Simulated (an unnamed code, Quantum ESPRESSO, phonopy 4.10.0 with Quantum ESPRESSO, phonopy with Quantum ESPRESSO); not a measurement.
# BaSc (Pm-3m): zone-centre modes from displaced atoms, part 2 of 2

Wanted: relaxed cell and Γ modes of BaSc (Pm-3m), from more than one program.

unnamed code; DFT LDA, scalar-relativistic, plane waves, PAW (first level; the others are named where they enter).

So far. Step 2 (A probe with smearing): No gap opens on this mesh, so smearing is kept; the start stands at -3.3 GPa. Step 5 (Tight relaxation): The pressure is down to 0.010 GPa, small enough for phonons. The relaxed cell has a = 4.058 Å (conventional setting).

The structure was built from a prototype and need not be the compound's stable phase.

## (6) Linear response in the unnamed code

Linear response needs no supercell and no finite shift, so it serves as the reference.

Input file input.yaml:

```yaml
crystal:
  lattice:
    - [4.0577067173, 0.0, 0.0]
    - [0.0, 4.0577067173, 0.0]
    - [0.0, 0.0, 4.0577067173]
  atoms:
    - { symbol: Ba, position: [0.0, 0.0, 0.0] }
    - { symbol: Sc, position: [0.5, 0.5, 0.5] }
kpoints:
  mp_grid: { grid: [10, 10, 10] }
hamiltonian:
  xc: lda
scf:
  occupations: { method: fermi_dirac, width: 0.1 }
output:
  eigenvalues: true
phonons:
  method: dfpt
```

Launch:

```sh
$ dft run input.yaml --threads 2 --pin off --max-ram 5120MiB --backend cpu --events-out ev --progress --plain --runs-dir out
```

Numbers of over 12 decimals in the logs are rounded to 6 here.

What it wrote:

```text
[...]
Crystal: 2 atoms, lattice volume = 66.810 Å³
Basis set: ecut = 420 eV, 1309 PW (Γ), exchange–correlation on 60×60×60 points (8 copies of the dense FFT grid, shifted against one another)
Bands: 15, of which v1, the nominal top of the filled ones, is band 11 counted from 1 (10 counted from 0)
Symmetry: 48 space group operations
k-points: 126 of 1000 (irreducible under 8 space group operations, time reversal used)
[...]
SCF iter   1: F=—  HF=-7867.808795 eV  |F-HF|=—  |Δ(HF+E_count)|=         —  Δρ=4.20e-3  dr2=7.43e-3  ethr=1.77e-3  ⟨swp⟩=5.5  Hψ=10880  notcnv=0
[...]
SCF iter   9: F=-7867.806990 eV  HF=-7867.806990 eV  |F-HF|=1.82e-12  |Δ(HF+E_count)|=  2.73e-12  Δρ=3.18e-8  dr2=9.58e-13  ethr=1.00e-12  ⟨swp⟩=5.6  Hψ=7867  notcnv=0
SCF 1 converged in 9 iterations: F = -7867.806990 eV  dr2 = 9.58e-13
[...]
DFPT response loops at Γ: preconditioner auto → Kerker (q_TF=auto, 2.250 Å⁻¹) (partly filled bands, converged f_vac=0.000); β = 1.00, the filter's whole step (`scf.mixing.beta` (0.50) is not read by the response loops under this deck's `scf.mixing.preconditioner`; to damp them name `kerker` or `kerker_dos`, under which they read `scf.mixing.beta`, and type it under 1.00, their step now; both keys bind the ground state too); Broyden in place of MSR1
SCF converged after 9 iterations
Free energy (F): -7867.806990 eV
[...]
Internal energy: -7867.688702 eV  (E = F + TS)
E sigma→0 (E₀):  -7867.747846 eV
Entropy (-TS):   -0.118288 eV (-59.144 meV/atom)
Fermi energy:    8.980204 eV
[...]
--- Band table (eV; the first three rows and the last of 126) ---
  k-point 0: bands = [... 7 lower, -3.5954, 5.3361, 7.8758, 7.8758, 10.2473, 10.2473, 10.2473, 12.2702]
  k-point 1: bands = [... 7 lower, -3.5908, 5.4941, 7.9434, 7.9916, 10.2311, 10.2311, 10.2720, 12.1055]
  k-point 2: bands = [... 7 lower, -3.5785, 5.9282, 8.1427, 8.2816, 10.1988, 10.1988, 10.3390, 11.6668]
  k-point 125: bands = [... 7 lower, -4.1064, 8.5586, 8.5586, 8.5586, 9.9161, 9.9161, 9.9161, 11.1518]
--- Phonons (Γ-DFPT): 2 representative perturbations + reference, on 126 of 1000 k-points (Σ response iterations 6) ---
  k mesh reduced under 8 symmetry operations, with k and −k counted as one. Each operation leaves every solved perturbation unchanged. A smaller set is not used because it would not reduce the number of displacements times k-points to solve
  ASR residual: 4.593e-3 → 0.000e0 eV/Å²; symmetrization residual: 5.781e-6 eV/Å²
  ASR residual per site (eV/Å²): 9.75e-5 4.59e-3
  Γ frequencies (cm⁻¹): 0.00 0.00 0.00 141.69 141.69 141.69
  non-analytic LO–TO correction: not included (Born effective charges unavailable; polar crystals: no LO–TO splitting at Γ)
```

It took 21 s on 2 threads of Arm Neoverse V1, shared host; peak memory 0.71 GiB; 41 s of CPU time.

Numbers from this step:

- sum-rule residual before enforcement: 0.004593 eV/Å²
- highest optical zone-centre mode (no LO-TO term): 141.7 cm⁻¹
- lowest optical zone-centre mode: 141.7 cm⁻¹

No LO-TO term; unit eigenvectors of the mass-weighted matrix. The modes at Γ (shares of kinetic energy by element, %):

```csv
mode,frequency (cm⁻¹),symmetry,Ba %,Sc %
1,0.0,T1u,75,25
2,0.0,T1u,75,25
3,0.0,T1u,75,25
4,141.7,T1u,25,75
5,141.7,T1u,25,75
6,141.7,T1u,25,75
```

Displacements in mode 6 (141.7 cm⁻¹), the largest set to 1:
```
Ba1 -0.33  0.00  0.00
Sc2  1.00  0.00  0.00
```

The lowest optical mode at Γ lies at 142 cm⁻¹.

## (7) Forces on displaced atoms, Quantum ESPRESSO LDA

At the zone centre all cells move alike, so single atoms of the unit cell are moved, by 0.03 Å along the few directions that symmetry leaves unlike. Plane waves with JTH PAW potentials: the basis doesn't move with the atoms and converges with the cutoff.

This step: DFT LDA, scalar-relativistic, plane waves, JTH PAW pseudopotentials (Quantum ESPRESSO 7.5).

Input file forces.py:

```python
import os
import numpy as np
from ase.io import read, write
from ase.calculators.espresso import Espresso, EspressoProfile
from glob import glob

def calculator(label):
    return Espresso(profile=EspressoProfile(command='mpirun -n 2 pw.x -nk 2', pseudo_dir=os.path.abspath('pseudo')), directory=label,
                    pseudopotentials={'Ba': 'Ba.upf', 'Sc': 'Sc.upf'}, kpts=(10, 10, 10),
                    input_data=dict(ecutwfc=40.0, ecutrho=200.0, occupations='smearing', smearing='fd', degauss=0.00735, conv_thr=1e-10,
                                    mixing_beta=0.7, electron_maxstep=200, tprnfor=True, tstress=False))

forces = []
for name in sorted(glob('POSCAR-*')):
    atoms = read(name, format='vasp')
    atoms.calc = calculator(name.replace('POSCAR', 'disp'))
    forces.append(atoms.get_forces())
    print(name, 'energy', round(atoms.get_potential_energy(), 6), 'eV  largest force', round(float(abs(forces[-1]).max()), 5), 'eV/A', flush=True)
np.save('forces.npy', np.array(forces))
```

Input file POSCAR:

```
Ba Sc
 1.0000000000000000
     4.0577067173000003    0.0000000000000000    0.0000000000000000
     0.0000000000000000    4.0577067173000003    0.0000000000000000
     0.0000000000000000    0.0000000000000000    4.0577067173000003
 Ba  Sc 
   1   1
Direct
  0.0000000000000000  0.0000000000000000  0.0000000000000000
  0.5000000000000001  0.5000000000000001  0.5000000000000001
```

Input file displace.py:

```python
import phonopy
from phonopy.interface.calculator import read_crystal_structure, write_supercells_with_displacements

cell, info = read_crystal_structure('POSCAR', interface_mode='vasp')
ph = phonopy.Phonopy(cell, supercell_matrix=[1, 1, 1], primitive_matrix='P')
ph.generate_displacements(distance=0.03)
write_supercells_with_displacements('vasp', ph.supercell, ph.supercells_with_displacements)
ph.save('phonopy_disp.yaml')
print(len(ph.supercells_with_displacements), 'displaced supercells of', len(ph.supercell), 'atoms')
```

Launch:

```sh
$ python displace.py
$ python forces.py
```

What it wrote:

```text
POSCAR-001 energy -7850.03868 eV  largest force 0.07715 eV/A
POSCAR-002 energy -7850.038681 eV  largest force 0.07714 eV/A
```

The largest force component is 0.077 eV/Å.

## (8) Force constants by phonopy, Quantum ESPRESSO LDA

Forces over shifts give the constants, symmetry fills in the rest, and the drift of the forces is removed so that the acoustic modes vanish at Γ.

Input file phonons.py:

```python
import numpy as np
import phonopy

ph = phonopy.load('phonopy_disp.yaml', produce_fc=False, is_nac=False)
f = np.load('forces.npy')
ph.forces = f - f.mean(axis=1, keepdims=True)
ph.produce_force_constants()
ph.symmetrize_force_constants()
ph.run_qpoints([[0, 0, 0]])
print('THz', np.round(ph.qpoints.frequencies[0], 3))
ph.set_irreps([0, 0, 0], degeneracy_tolerance=0.05)
ph.show_irreps()
```

Launch:

```sh
$ python phonons.py
```

What it wrote:

```text
THz [-0.    -0.     0.     4.308  4.308  4.308]

-------------------------------
  Irreducible representations
-------------------------------
q-point: [0. 0. 0.]
Point group: m-3m
Point group at q-point: m-3m

Original rotation matrices:

     1         2         3         4         5         6
 --------  --------  --------  --------  --------  --------
  1  0  0  -1  0  0   0 -1  0   0  1  0  -1  0  0   1  0  0
  0  1  0   0 -1  0   1  0  0  -1  0  0   0 -1  0   0  1  0
  0  0  1   0  0 -1   0  0  1   0  0 -1   0  0  1   0  0 -1

     7         8         9        10        11        12
 --------  --------  --------  --------  --------  --------
  0  1  0   0 -1  0   1  0  0  -1  0  0   0 -1  0   0  1  0
 -1  0  0   1  0  0   0 -1  0   0  1  0  -1  0  0   1  0  0
  0  0  1   0  0 -1   0  0 -1   0  0  1   0  0 -1   0  0  1

    13        14        15        16        17        18
 --------  --------  --------  --------  --------  --------
 -1  0  0   1  0  0   0  1  0   0 -1  0   0  0  1   0  0 -1
  0  1  0   0 -1  0   1  0  0  -1  0  0   1  0  0  -1  0  0
  0  0 -1   0  0  1   0  0 -1   0  0  1   0  1  0   0 -1  0

    19        20        21        22        23        24
 --------  --------  --------  --------  --------  --------
  0  0  1   0  0 -1   0  0  1   0  0 -1   0  0  1   0  0 -1
  0 -1  0   0  1  0  -1  0  0   1  0  0   0  1  0   0 -1  0
  1  0  0  -1  0  0   0 -1  0   0  1  0  -1  0  0   1  0  0

    25        26        27        28        29        30
 --------  --------  --------  --------  --------  --------
  0  0 -1   0  0  1   0  0 -1   0  0  1   0  0 -1   0  0  1
  1  0  0  -1  0  0   0 -1  0   0  1  0  -1  0  0   1  0  0
  0 -1  0   0  1  0  -1  0  0   1  0  0   0  1  0   0 -1  0

    31        32        33        34        35        36
 --------  --------  --------  --------  --------  --------
  0  0 -1   0  0  1   0  1  0   0 -1  0   1  0  0  -1  0  0
[...]
37        38        39        40        41        42
 --------  --------  --------  --------  --------  --------
[...]
43        44        45        46        47        48
 --------  --------  --------  --------  --------  --------
[...]
Transformation matrix:

 1.000  0.000  0.000
 0.000  1.000  0.000
 0.000  0.000  1.000

Rotation matrices after transformation matrix:

     E         i        C4        S4       C4^2       sgh
 --------  --------  --------  --------  --------  --------
[...]
C4        S4       C4^2       sgh       C2        sgd
 --------  --------  --------  --------  --------  --------
[...]
C4^2       sgh       C2        sgd       C3        S6
 --------  --------  --------  --------  --------  --------
[...]
C2        sgd       C3        S6        C4        S4
 --------  --------  --------  --------  --------  --------
[...]
C3        S6        C2        sgd       C3        S6
 --------  --------  --------  --------  --------  --------
[...]
C4        S4        C3        S6        C4        S4
 --------  --------  --------  --------  --------  --------
[...]
0  1  0   0 -1  0   0  0  1   0  0 -1   0  0  1   0  0 -1
  1  0  0  -1  0  0   1  0  0  -1  0  0   0 -1  0   0  1  0

    C3        S6        C2        sgd       C3        S6
 --------  --------  --------  --------  --------  --------
  0 -1  0   0  1  0  -1  0  0   1  0  0   0 -1  0   0  1  0
  0  0  1   0  0 -1   0  0  1   0  0 -1   0  0 -1   0  0  1
 -1  0  0   1  0  0   0  1  0   0 -1  0   1  0  0  -1  0  0

    C2        sgd       C3        S6        C4        S4
 --------  --------  --------  --------  --------  --------
 -1  0  0   1  0  0   0  1  0   0 -1  0   1  0  0  -1  0  0
  0  0 -1   0  0  1   0  0 -1   0  0  1   0  0 -1   0  0  1
  0 -1  0   0  1  0  -1  0  0   1  0  0   0  1  0   0 -1  0

Character table:

  1 (  -0.000): T1u
    ( 3,   0.0) ( 3, 180.0) ( 1,   0.0) ( 1, 180.0) ( 1, 180.0) ( 1,   0.0)
    ( 1,   0.0) ( 1, 180.0) ( 1, 180.0) ( 1,   0.0) ( 1, 180.0) ( 1,   0.0)
    ( 1, 180.0) ( 1,   0.0) ( 1, 180.0) ( 1,   0.0) ( 0,   0.0) ( 0,   0.0)
    ( 1, 180.0) ( 1,   0.0) ( 0,   0.0) ( 0,   0.0) ( 1,   0.0) ( 1, 180.0)
    ( 0,   0.0) ( 0,   0.0) ( 1, 180.0) ( 1,   0.0) ( 0,   0.0) ( 0,   0.0)
    ( 1,   0.0) ( 1, 180.0) ( 0,   0.0) ( 0,   0.0) ( 1,   0.0) ( 1, 180.0)
    ( 0,   0.0) ( 0,   0.0) ( 1, 180.0) ( 1,   0.0) ( 0,   0.0) ( 0,   0.0)
    ( 1, 180.0) ( 1,   0.0) ( 0,   0.0) ( 0,   0.0) ( 1,   0.0) ( 1, 180.0)

  4 (   4.308): T1u
    ( 3,   0.0) ( 3, 180.0) ( 1,   0.0) ( 1, 180.0) ( 1, 180.0) ( 1,   0.0)
    ( 1,   0.0) ( 1, 180.0) ( 1, 180.0) ( 1,   0.0) ( 1, 180.0) ( 1,   0.0)
    ( 1, 180.0) ( 1,   0.0) ( 1, 180.0) ( 1,   0.0) ( 0,   0.0) ( 0,   0.0)
    ( 1, 180.0) ( 1,   0.0) ( 0,   0.0) ( 0,   0.0) ( 1,   0.0) ( 1, 180.0)
    ( 0,   0.0) ( 0,   0.0) ( 1, 180.0) ( 1,   0.0) ( 0,   0.0) ( 0,   0.0)
    ( 1,   0.0) ( 1, 180.0) ( 0,   0.0) ( 0,   0.0) ( 1,   0.0) ( 1, 180.0)
    ( 0,   0.0) ( 0,   0.0) ( 1, 180.0) ( 1,   0.0) ( 0,   0.0) ( 0,   0.0)
    ( 1, 180.0) ( 1,   0.0) ( 0,   0.0) ( 0,   0.0) ( 1,   0.0) ( 1, 180.0)
```

Numbers from this step:

| Quantity | Value |
| --- | --- |
| highest optical zone-centre mode (no LO-TO term) | 143.7 cm⁻¹ |
| lowest optical zone-centre mode | 143.7 cm⁻¹ |

No LO-TO term; unit eigenvectors of the mass-weighted matrix. The modes at Γ (shares of kinetic energy by element, %):

```csv
mode,frequency (cm⁻¹),symmetry,Ba %,Sc %
1,0.0,T1u,75,25
2,0.0,T1u,75,25
3,0.0,T1u,75,25
4,143.7,T1u,25,75
5,143.7,T1u,25,75
6,143.7,T1u,25,75
```

The highest optical mode goes from 141.7 cm⁻¹ in the first level to 143.7 cm⁻¹ in the same cell.

## (9) Side by side: unnamed-code LDA and Quantum ESPRESSO LDA JTH PAW 40

Modes are matched by rank at each shared wavevector, so modes of unlike symmetry can be paired where their order differs.

Numbers from this step:

- root-mean-square difference: 2 cm⁻¹
- largest difference: 2 cm⁻¹

Mode numbers are those of the first run; the acoustic modes at Γ are left out. Frequencies side by side, by row:

```csv
q (reciprocal lattice),mode,unnamed-code LDA (cm⁻¹),Quantum ESPRESSO LDA JTH PAW 40 (cm⁻¹)
0 0 0,4,141.7,143.7
0 0 0,5,141.7,143.7
0 0 0,6,141.7,143.7
```

The largest difference on the solved modes is 2.0 cm⁻¹, 1.4 % of the first level's highest frequency.

## (10) All levels side by side

Results are set side by side.

Optical modes at the zone centre, no LO-TO term. Levels:

```csv
level,volume (Å³/atom),highest (cm⁻¹),median (cm⁻¹),lowest optical (cm⁻¹),imaginary modes,CPU time (s)
unnamed-code LDA,33.41,141.7,141.7,141.7,0,40.8
Quantum ESPRESSO LDA JTH PAW 40,33.41,143.7,143.7,143.7,0,-
```

The highest mode spans 141.7 to 143.7 cm⁻¹ over the rows.

## (11) Results

```
space group after relaxation                                     : Pm-3m
volume per atom                                                  : 33.4 Å³
highest and lowest optical mode, unnamed-code LDA                      : 142 and 142 cm⁻¹
highest and lowest optical mode, Quantum ESPRESSO LDA JTH PAW 40 : 144 and 144 cm⁻¹
highest optical zone-centre mode (no LO-TO term) (first level)   : 141.7 cm⁻¹
```

**Reading.** With unnamed-code LDA the optical modes of BaSc at the zone centre lie at 142 cm⁻¹, so it is stable at Γ. In the first level's cell, Quantum ESPRESSO LDA JTH PAW 40 misses unnamed-code LDA by 1.4 % of its highest frequency (root mean square). Where modes are paired by rank, a crossing of modes can hide larger changes than these shares show. Run on this crystal but set aside and not shown: SIESTA LDA SZP (a grid too coarse for forces; it missed the first level by 43 % in the root mean square); CP2K LDA DZVP-MOLOPT-SR-GTH (Gaussian sets with semicore s-block shells gave wrong forces in tests; it missed the first level by 0.064 % in the root mean square). No row of the table has an imaginary mode at the zone centre; other wavevectors were not solved. These are harmonic frequencies at zero temperature: anharmonic shifts and linewidths and thermal expansion are left out. Spin-orbit coupling is left out, which can matter for the heavy elements here. In a metal the frequencies hang on the k mesh and the smearing, most of all near Kohn anomalies. The runs are without spin polarisation, although the cell has an odd electron count or an open d or f shell, so a magnetic state was not tested. The structure is a hypothetical one, built on a prototype.

[Host names and launcher messages were left out of these logs when they were recorded.]

[Logs are printed without paths, hosts, clocks, repeated set-up lines and the standing remarks that a program may print on its own settings, such as how far it seeks lower states.]

[Hosts, paths, dates, database ids (printed as entryN), source tags and the programs' standing remarks are cut or masked in the printed files.]
